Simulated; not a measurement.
# Mo2CO2 monolayer: phonons and vibrational spectra, part 3 of 3

How does Mo2CO2 monolayer vibrate, and is this structure a minimum?

DFT LDA, scalar-relativistic, plane waves, PAW.

So far. Step 4 (Tight relaxation): The largest force component left is 0.046 meV/Å, within the tolerances set. Step 5 (Zone-centre response): Before it was imposed, the acoustic sum rule was missed by 9.1e-5 eV/Å². Small misses are needed for a sound result but don't prove that mesh and cutoff are converged. The lowest optical mode is real, 176 cm⁻¹.

## Step 6: Phonons on a q mesh

Stability and thermal properties need the whole zone. Linear response on a 4×4×1 q mesh gives force constants as far as a supercell of that size would.

The input, input.yaml:

```yaml
crystal:
  lattice:
    - [3.0473603928, 0.0, 0.0]
    - [-1.5236801964, 2.6390915146, 0.0]
    - [0.0, 0.0, 32.6]
  atoms:
    - { symbol: C, position: [0.0, 0.0, 0.3067484663] }
    - { symbol: Mo, position: [0.3333333333, 0.6666666667, 0.3407459856] }
    - { symbol: Mo, position: [0.6666666667, 0.3333333333, 0.2727509469] }
    - { symbol: O, position: [0.6666666667, 0.3333333333, 0.3742147815] }
    - { symbol: O, position: [0.3333333333, 0.6666666667, 0.239282151] }
  periodic: [true, true, false]
kpoints:
  mp_grid: { grid: [20, 20, 1] }
hamiltonian:
  xc: lda
scf:
  occupations: { method: methfessel_paxton, width: 0.15 }
output:
  eigenvalues: true
phonons:
  method: dfpt
  qmesh: [4, 4, 1]
  temperatures: { t_max: 1000, t_step: 50 }
  qpath:
    path:
      - [0.0, 0.0, 0.0]
      - [0.5, 0.0, 0.0]
      - [0.33333333, 0.33333333, 0.0]
      - [0.0, 0.0, 0.0]
    npoints: 10
```

Started as:

```console
> dft run input.yaml --threads 8 --pin off --max-ram 14336MiB --backend cpu --events-out ev --progress --plain --runs-dir out
```

Numbers of over 12 decimals in the logs are rounded to 6 here.

Output:

```text
[...]
Crystal: 5 atoms, lattice volume = 262.178 Å³
Basis set: ecut = 420 eV, 5089 PW (Γ), exchange–correlation on 48×48×450 points (8 copies of the dense FFT grid, shifted against one another)
Bands: 27, of which v1, the nominal top of the filled ones, is band 22 counted from 1 (21 counted from 0)
Symmetry: 12 space group operations
k-points: 44 of 400 (irreducible under 6 space group operations, time reversal used)
[...]
SCF iter   1: F=—  HF=-11038.927509 eV  |F-HF|=—  |Δ(HF+E_count)|=         —  Δρ=5.48e-3  dr2=4.83e-2  ethr=1.77e-3  ⟨swp⟩=13.3  Hψ=9619  notcnv=0
[...]
SCF iter   9: F=-11038.916841 eV  HF=-11038.916841 eV  |F-HF|=8.73e-11  |Δ(HF+E_count)|=   1.03e-9  S|Δr|=    0.00e0  Δρ=4.40e-8  dr2=2.82e-12  ethr=1.00e-12  ⟨swp⟩=16.2  Hψ=10822  notcnv=0
SCF 1 converged in 9 iterations: F = -11038.916841 eV  dr2 = 2.82e-12
[...]
phonons: the bands overlap, so this run is a metal and interpolates without the dipole-dipole term. If the crystal is really an insulator or semiconductor, its LO-TO splitting is missing
NSCF: frozen V_eff on 44 k-points
[...]
DFPT response loops at q = (0, 0, 0) (fractional): preconditioner auto → none (partly filled bands, converged f_vac=0.779); β = 0.50; Broyden in place of MSR1
[...]
SCF converged after 9 iterations
[...]
Free energy (F): -11038.916841 eV
[...]
Internal energy: -11038.915890 eV  (E = F + TS)
E sigma→0 (E₀):  -11038.916603 eV
Entropy (-TS):   -0.000951 eV (-0.190 meV/atom)
Fermi energy:    -6.491605 eV
[...]
--- Band table (eV; the first three rows and the last of 44) ---
  k-point 0: bands = [... 18 lower, -8.9131, -8.9131, -8.8553, -8.8553, -7.0742, -6.2035, -6.2035, -4.5113, ... 1 higher]
  k-point 1: bands = [... 18 lower, -9.3618, -8.9844, -8.4935, -8.4043, -7.0874, -6.1714, -6.1276, -4.4790, ... 1 higher]
  k-point 2: bands = [... 18 lower, -9.7906, -8.8961, -8.3485, -7.9761, -6.9997, -6.0554, -5.9724, -4.4924, ... 1 higher]
  k-point 43: bands = [... 18 lower, -10.8300, -10.5084, -7.2591, -6.8952, -6.8858, -4.9392, -4.8461, -4.2754, ... 1 higher]
--- Phonons (Γ-DFPT): 10 representative perturbations + reference (Σ response iterations 49) ---
  ASR residual: 6.514e-5 → 0.000e0 eV/Å²; symmetrization residual: 1.073e-5 eV/Å²
[...]
ASR residual per site (eV/Å²): 3.53e-5 4.23e-5 4.21e-5 6.33e-5 6.51e-5
[...]
--- Phonons (arbitrary-q DFPT): 4 irreducible q on the 4×4×1 mesh ---
  q = [0.0000, 0.0000, 0.0000] (star 1, of the zone-centre solve; hermiticity 7.44e-7, symmetrization 2.13e-13, taken by the last average 8.50e-8): -0.00 0.00 0.00 153.14 153.14 274.46 335.32 335.32 359.94 359.94 541.54 553.21 655.31 772.47 772.47
  q = [0.0000, 0.2500, 0.0000] (star 6, 15 solved perturbations on 210 of 400 k-point pairs; hermiticity 5.83e-7, symmetrization 2.11e-11, taken by the last average 3.08e-7): -58.04 -12.56 87.68 136.11 146.33 237.70 343.10 346.30 373.48 403.68 513.49 524.57 661.26 771.22 773.30
[...]
q = [0.2500, 0.2500, 0.0000] (star 6, 10 solved perturbations in 3050 linear systems a pass and spin channel, the states on 400 of 400 k-point pairs; hermiticity 5.01e-7, symmetrization 3.93e-11, taken by the last average 2.45e-7): -157.44 -91.72 87.46 141.38 174.28 264.48 335.25 380.36 395.18 397.55 495.22 499.13 647.65 765.74 780.03
  sum rule: each row above includes the acoustic sum rule's correction from the zone centre's row sums; it moved no ω² by more than (1.05 cm⁻¹)²
  mesh force constants: q→R imaginary residual 5.34e-18; ASR residual 6.514e-5 → 0.000e0 eV/Å²; symmetrization residual 2.132e-14 eV/Å²
  interpolated dispersion: 31 rows × 15 modes
  density of states and harmonic sums: on the 24×24×1 q-mesh, interpolated from the force constants of a 4×4×1 supercell (no non-analytic term)
  largest difference from the sums on the solved wave vectors: F 1.05e-1 eV, S 1.40e-4 and C_V 3.55e-5 eV/K
  zero-point energy: 0.331886 eV/cell   skipped modes (ω ≤ 0): 101, of them read as no rigid motion or as one in doubt: 98 (1.646e0 modes/cell left out, lowest -157.44 cm⁻¹)   left out of the sums: 1.10e-1 of the cell's modes: C_V's classical limit lies that fraction below 3 k_B per atom; for a crystal, a wire or a layer, F and S can be off by more, and a phonons.interpolated_qmesh denser along its periods is the remedy for the sampling
```

The job ended after 19 min (8 threads of Arm Neoverse V2, shared host; peak memory 5.4 GiB).

Numbers from this step:

```
sum-rule residual before enforcement                    : 6.51e-5 eV/Å²
lowest frequency on the path                            : -158.3 cm⁻¹
highest frequency on the path or at a solved wavevector : 780.1 cm⁻¹
highest optical mode at the zone centre (no LO-TO term) : 772.5 cm⁻¹
lowest optical zone-centre mode                         : 153.1 cm⁻¹
lowest mode on the q mesh (acoustic modes at Γ apart)   : -157.4 cm⁻¹
```

Frequencies (cm⁻¹) solved at each irreducible wavevector; negative means imaginary. Frequencies by wavevector, by row:

```csv
q in reciprocal lattice units,star,mode 1,mode 2,mode 3,mode 4,mode 13,mode 14,mode 15
0 0 0,1,0,0,0,153.1,655.3,772.5,772.5
0 0.25 0,6,-58,-12.6,87.7,136.1,661.3,771.2,773.3
0 -0.5 0,3,-122,-106.4,94.6,140,661.5,761.5,769.4
0.25 0.25 0,6,-157.4,-91.7,87.5,141.4,647.6,765.7,780
```

Interpolated from a 4×4×1 q mesh. Phonon branches along the path, in cm⁻¹:

| point | branch 1 | branch 2 | branch 3 | branch 4 | branch 12 | branch 13 | branch 14 | branch 15 |
| --- | --- | --- | --- | --- | --- | --- | --- | --- |
| Γ | 0 | 0 | 0 | 153 | 553 | 655 | 772 | 772 |
| halfway | -58 | -13 | 88 | 136 | 525 | 661 | 771 | 773 |
| M | -122 | -106 | 95 | 140 | 506 | 662 | 762 | 769 |
| halfway | -140 | -112 | 83 | 150 | 497 | 649 | 765 | 775 |
| K | -118 | -86 | -86 | 174 | 490 | 636 | 774 | 774 |
| halfway | -124 | 58 | 86 | 133 | 516 | 660 | 768 | 778 |
| Γ | 0 | 0 | 0 | 153 | 553 | 655 | 772 | 772 |

Tetrahedra on a 24×24×1 mesh, mean over bins of 10 cm-1. Interpolated from a 4×4×1 q mesh. The phonon density of states by wavenumber; read off at these points:

wavenumber (cm⁻¹), phonon density of states (1/cm⁻¹/cell) and a bar:
```
     -155      0.009 ##
     -125      0.015 ####
     -105      0.023 ######
      -75      0.009 ##
      -55      0.007 ##
      -25      0.004 #
       -5      0.004 #
       25      0.004 #
       45      0.007 ##
       75      0.014 ###
       95      0.041 ##########
      125      0.013 ###
      145      0.060 ###############
      175      0.016 ####
      205      0.000 
      225      0.000 
      255      0.032 ########
      275      0.009 ##
      305      0.000 
      325      0.007 ##
      355      0.023 ######
      375      0.078 ####################
      405      0.065 ################
      425      0.000 
      455      0.000 
      485      0.000 
      505      0.062 ################
      535      0.016 ####
      555      0.001 
      585      0.000 
      605      0.000 
      635      0.004 #
      655      0.051 #############
      685      0.000 
      705      0.000 
      735      0.000 
      755      0.000 
      775      0.119 ##############################
      785      0.003 #
```

The partial phonon density of states has structure finer than the step of the table below, so its rows give means over 25 cm⁻¹, whole bins alone (the curve runs from -168 to 814 cm⁻¹). Peaks (cm⁻¹: height): C 659.1: 0.0404, 770.3: 0.0865; Mo -106.8: 0.0174, 90.9: 0.0282, 146.5: 0.0534, 251.5: 0.0252, 504.7: 0.00814; O 344.1: 0.0444, 375.0: 0.0579, 504.7: 0.0479.

Phonopy on the run's constants, 21x21x1 mesh, Gaussian sigma 7.0 cm-1. Interpolated from a 4×4×1 q mesh. Partial phonon density of states against wavenumber; means over each step; values in 1/cm⁻¹/cell:

| wavenumber (cm⁻¹) | C | Mo | O |
| --- | --- | --- | --- |
| -150 | 7.4e-4 | 0.00891 | 0.00123 |
| -125 | 0.00104 | 0.0137 | 0.00118 |
| -100 | 0.00113 | 0.0148 | 0.00108 |
| -75 | 5.9e-4 | 0.00821 | 6.7e-4 |
| -50 | 3.7e-4 | 0.00556 | 5.1e-4 |
| -25 | 2.6e-4 | 0.00412 | 4.3e-4 |
| 0 | 1.1e-4 | 0.00178 | 2.2e-4 |
| 25 | 2.4e-4 | 0.00385 | 4.8e-4 |
| 50 | 4.7e-4 | 0.00798 | 9.9e-4 |
| 75 | 7.4e-4 | 0.0159 | 0.00156 |
| 100 | 4.9e-4 | 0.0187 | 0.00103 |
| 125 | 1.1e-4 | 0.0208 | 8.3e-4 |
| 150 | 1.9e-4 | 0.0428 | 0.00214 |
| 175 | 7.1e-5 | 0.0122 | 4.7e-4 |
| 200 | 2.6e-6 | 6.4e-4 | 1.6e-5 |
| 225 | 3.1e-6 | 0.00409 | 2.9e-4 |
| 250 | 1.5e-5 | 0.0222 | 0.00273 |
| 275 | 1.8e-6 | 0.00926 | 0.00121 |
| 300 | 2.2e-6 | 1.6e-4 | 9.6e-5 |
| 325 | 3.2e-4 | 0.00116 | 0.0162 |
| 350 | 4.5e-4 | 0.00236 | 0.0384 |
| 375 | 3.2e-4 | 0.00218 | 0.0498 |
| 400 | 5.9e-4 | 0.00132 | 0.0407 |
| 425 | 9.8e-5 | 2.1e-4 | 0.00569 |
| 450 | 0 | 0 | 1.5e-6 |
| 475 | 9.1e-6 | 5.3e-4 | 0.00370 |
| 500 | 1.2e-4 | 0.00633 | 0.0389 |
| 525 | 1.7e-4 | 0.00351 | 0.0217 |
| 550 | 7.4e-5 | 7.0e-4 | 0.00425 |
| 575 | 0 | 8.4e-6 | 6.1e-5 |
| 600 | 1.1e-6 | 0 | 0 |
| 625 | 0.00181 | 1.2e-4 | 6.0e-5 |
| 650 | 0.0247 | 0.00134 | 0.00123 |
| 675 | 0.00979 | 4.8e-4 | 5.5e-4 |
| 700 | 6.0e-6 | 5.0e-7 | 5.0e-7 |
| 725 | 4.3e-6 | 0 | 0 |
| 750 | 0.0131 | 5.4e-4 | 3.1e-4 |
| 775 | 0.0590 | 0.00282 | 0.00114 |
| 800 | 0.00290 | 1.6e-4 | 4.9e-5 |

Symmetry leaves 4 wavevectors to solve. The lowest mode among them, the acoustic zeros apart, lies at q = (0.25, 0.25, 0) and is imaginary, 157.4i cm⁻¹, so the energy falls along it.

## Step 7: Another isotope, element C, natural mass 12.011 amu

An isotope changes the mass and not the force constants, so no new electronic calculation is needed; the shifts show which modes move this element.

The same force constants with the mass of C changed from 12.011 to 13.003 u (phonopy, no LO-TO term). Both lists are sorted by frequency; levels can cross, so a row need not hold one and the same mode. Modes under 3 cm⁻¹ are left out. Isotope shifts, by row, the first 40 of 57 rows:

```
       q  rank  natural mass (cm⁻¹)  changed mass (cm⁻¹)
   0 0 0     4                153.1                153.1
   0 0 0     5                153.1                153.1
   0 0 0     6                274.5                274.5
   0 0 0     7                335.3                335.3
   0 0 0     8                335.3                335.3
   0 0 0     9                359.9                359.9
   0 0 0    10                359.9                359.9
   0 0 0    11                541.5                540.2
   0 0 0    12                553.2                553.2
   0 0 0    13                655.3                632.7
   0 0 0    14                772.5                  744
   0 0 0    15                772.5                  744
0 0.25 0     1               -58.04               -57.91
0 0.25 0     2               -12.56               -12.53
0 0.25 0     3                87.68                87.49
0 0.25 0     4                136.1                136.1
0 0.25 0     5                146.3                146.3
0 0.25 0     6                237.7                237.7
0 0.25 0     7                343.1                342.6
0 0.25 0     8                346.3                346.3
0 0.25 0     9                373.5                373.4
0 0.25 0    10                403.7                403.4
0 0.25 0    11                513.5                513.4
0 0.25 0    12                524.6                524.5
0 0.25 0    13                661.3                638.1
0 0.25 0    14                771.2                743.1
0 0.25 0    15                773.3                  745
0 -0.5 0     1                 -122               -121.7
0 -0.5 0     2               -106.4                 -106
0 -0.5 0     3                94.62                94.62
0 -0.5 0     4                  140                  140
0 -0.5 0     5                150.7                150.6
0 -0.5 0     6                255.6                255.6
0 -0.5 0     7                348.5                348.5
0 -0.5 0     8                359.3                359.3
0 -0.5 0     9                395.2                394.7
0 -0.5 0    10                411.8                411.8
0 -0.5 0    11                500.5                500.3
0 -0.5 0    12                506.2                506.2
0 -0.5 0    13                661.5                  638
```

A mode of this element alone would shift by -3.89 %. The highest zone-centre frequency without the field goes from 772.5 to 744.0 cm⁻¹ (-3.7 %). The product of the frequency ratios over all optical modes at Γ is 0.893; the product rule, (m/m′)^(3k/2) (M′/M)^(3/2) with k = 1 such atoms and M the mass of the cell, gives 0.893.

## Step 8: Isotope substitution, element Mo, natural mass 95.95 amu

The same for Mo, from 95.95 to 99.91 u.

The same force constants with the mass of Mo changed from 95.950 to 99.907 u (phonopy, no LO-TO term). Both lists are sorted by frequency; levels can cross, so a row need not hold one and the same mode. Modes under 3 cm⁻¹ are left out. Isotope shifts, by row, the first 40 of 57 rows:

```csv
q,rank,natural mass (cm⁻¹),changed mass (cm⁻¹)
0 0 0,4,153.1,150.1
0 0 0,5,153.1,150.1
0 0 0,6,274.5,269.7
0 0 0,7,335.3,334.3
0 0 0,8,335.3,334.3
0 0 0,9,359.9,359.8
0 0 0,10,359.9,359.8
0 0 0,11,541.5,539.7
0 0 0,12,553.2,551.7
0 0 0,13,655.3,655.1
0 0 0,14,772.5,771.9
0 0 0,15,772.5,771.9
0 0.25 0,1,-58.04,-57.03
0 0.25 0,2,-12.56,-12.35
0 0.25 0,3,87.68,86.2
0 0.25 0,4,136.1,133.5
0 0.25 0,5,146.3,143.7
0 0.25 0,6,237.7,233.2
0 0.25 0,7,343.1,342.4
0 0.25 0,8,346.3,345.8
0 0.25 0,9,373.5,373.1
0 0.25 0,10,403.7,403.2
0 0.25 0,11,513.5,512
0 0.25 0,12,524.6,523.4
0 0.25 0,13,661.3,660.9
0 0.25 0,14,771.2,770.6
0 0.25 0,15,773.3,772.6
0 -0.5 0,1,-122,-119.8
0 -0.5 0,2,-106.4,-104.6
0 -0.5 0,3,94.62,92.74
0 -0.5 0,4,140,137.2
0 -0.5 0,5,150.7,147.8
0 -0.5 0,6,255.6,251.7
0 -0.5 0,7,348.5,348.4
0 -0.5 0,8,359.3,359
0 -0.5 0,9,395.2,395.2
0 -0.5 0,10,411.8,411.8
0 -0.5 0,11,500.5,499.4
0 -0.5 0,12,506.2,504
0 -0.5 0,13,661.5,660.6
```

A mode of this element alone would shift by -2.00 %. The highest zone-centre frequency without the field goes from 772.5 to 771.9 cm⁻¹ (-0.1 %). The product of the frequency ratios over all optical modes at Γ is 0.931; the product rule, (m/m′)^(3k/2) (M′/M)^(3/2) with k = 2 such atoms and M the mass of the cell, gives 0.931.

## Step 9: Isotope substitution, element O, natural mass 15.999 amu

The same for O, from 16.00 to 18.00 u.

The same force constants with the mass of O changed from 15.999 to 17.999 u (phonopy, no LO-TO term). Both lists are sorted by frequency; levels can cross, so a row need not hold one and the same mode. Modes under 3 cm⁻¹ are left out. Isotope shifts, by row, the first 40 of 57 rows:

```csv
q,rank,natural mass (cm⁻¹),changed mass (cm⁻¹)
0 0 0,4,153.1,153
0 0 0,5,153.1,153
0 0 0,6,274.5,272.1
0 0 0,7,335.3,319
0 0 0,8,335.3,319
0 0 0,9,359.9,339.8
0 0 0,10,359.9,339.8
0 0 0,11,541.5,517
0 0 0,12,553.2,526.2
0 0 0,13,655.3,652.6
0 0 0,14,772.5,772
0 0 0,15,772.5,772
0 0.25 0,1,-58.04,-57.74
0 0.25 0,2,-12.56,-12.48
0 0.25 0,3,87.68,87.07
0 0.25 0,4,136.1,135.9
0 0.25 0,5,146.3,145.3
0 0.25 0,6,237.7,236.8
0 0.25 0,7,343.1,326.2
0 0.25 0,8,346.3,327.9
0 0.25 0,9,373.5,353.3
0 0.25 0,10,403.7,382.2
0 0.25 0,11,513.5,488.5
0 0.25 0,12,524.6,498.3
0 0.25 0,13,661.3,659
0 0.25 0,14,771.2,770.3
0 0.25 0,15,773.3,772.8
0 -0.5 0,1,-122,-121.8
0 -0.5 0,2,-106.4,-105.7
0 -0.5 0,3,94.62,94.56
0 -0.5 0,4,140,140
0 -0.5 0,5,150.7,150.6
0 -0.5 0,6,255.6,251.8
0 -0.5 0,7,348.5,328.7
0 -0.5 0,8,359.3,339.4
0 -0.5 0,9,395.2,373.2
0 -0.5 0,10,411.8,388.4
0 -0.5 0,11,500.5,475.2
0 -0.5 0,12,506.2,484.3
0 -0.5 0,13,661.5,661.2
```

A mode of this element alone would shift by -5.72 %. The highest zone-centre frequency without the field goes from 772.5 to 772.0 cm⁻¹ (-0.1 %). The product of the frequency ratios over all optical modes at Γ is 0.720; the product rule, (m/m′)^(3k/2) (M′/M)^(3/2) with k = 2 such atoms and M the mass of the cell, gives 0.720.

## Step 10: Results

```json
{
  "space group after relaxation (within 0.01 Å)": "P-3m1",
  "area per atom": "1.61 Å²",
  "electronic character": "no gap on this mesh",
  "highest optical mode at the zone centre (no LO-TO term)": "773 cm⁻¹",
  "lowest optical zone-centre mode": "176 cm⁻¹",
  "lowest mode on the q mesh (acoustic modes at Γ apart)": "-157 cm⁻¹",
  "highest frequency on the path or at a solved wavevector": "780 cm⁻¹",
  "imaginary modes on the 4×4×1 q mesh": "yes"
}
```

Modes are clearly imaginary (beyond 10i cm⁻¹) at 3 of the 4 irreducible wavevectors, most at q = (0.25, 0.25, 0) (157.4i cm⁻¹), so this structure is not a minimum of the energy. The optical modes at Γ span 176 to 773 cm⁻¹. The highest mode in this list at Γ, 772.6 cm⁻¹, is mostly motion of C (95 % of the kinetic energy). With no gap, or one that is small against the smearing, the frequencies hang on the k mesh and the smearing, most of all near Kohn anomalies. In a sheet or slab the interpolated bending branch near Γ is rough, since the rotational sum rule isn't imposed. The starting cell was built on a prototype and not taken from a measurement. These are harmonic frequencies at zero temperature: anharmonic shifts, linewidths and thermal expansion are left out.

[Logs are printed without paths, hosts, clocks, repeated set-up lines and the standing remarks that a program may print on its own settings, such as how far it seeks lower states.]

[Hosts, paths, dates, database ids (printed as entryN), source tags and the programs' standing remarks are cut or masked in the printed files.]
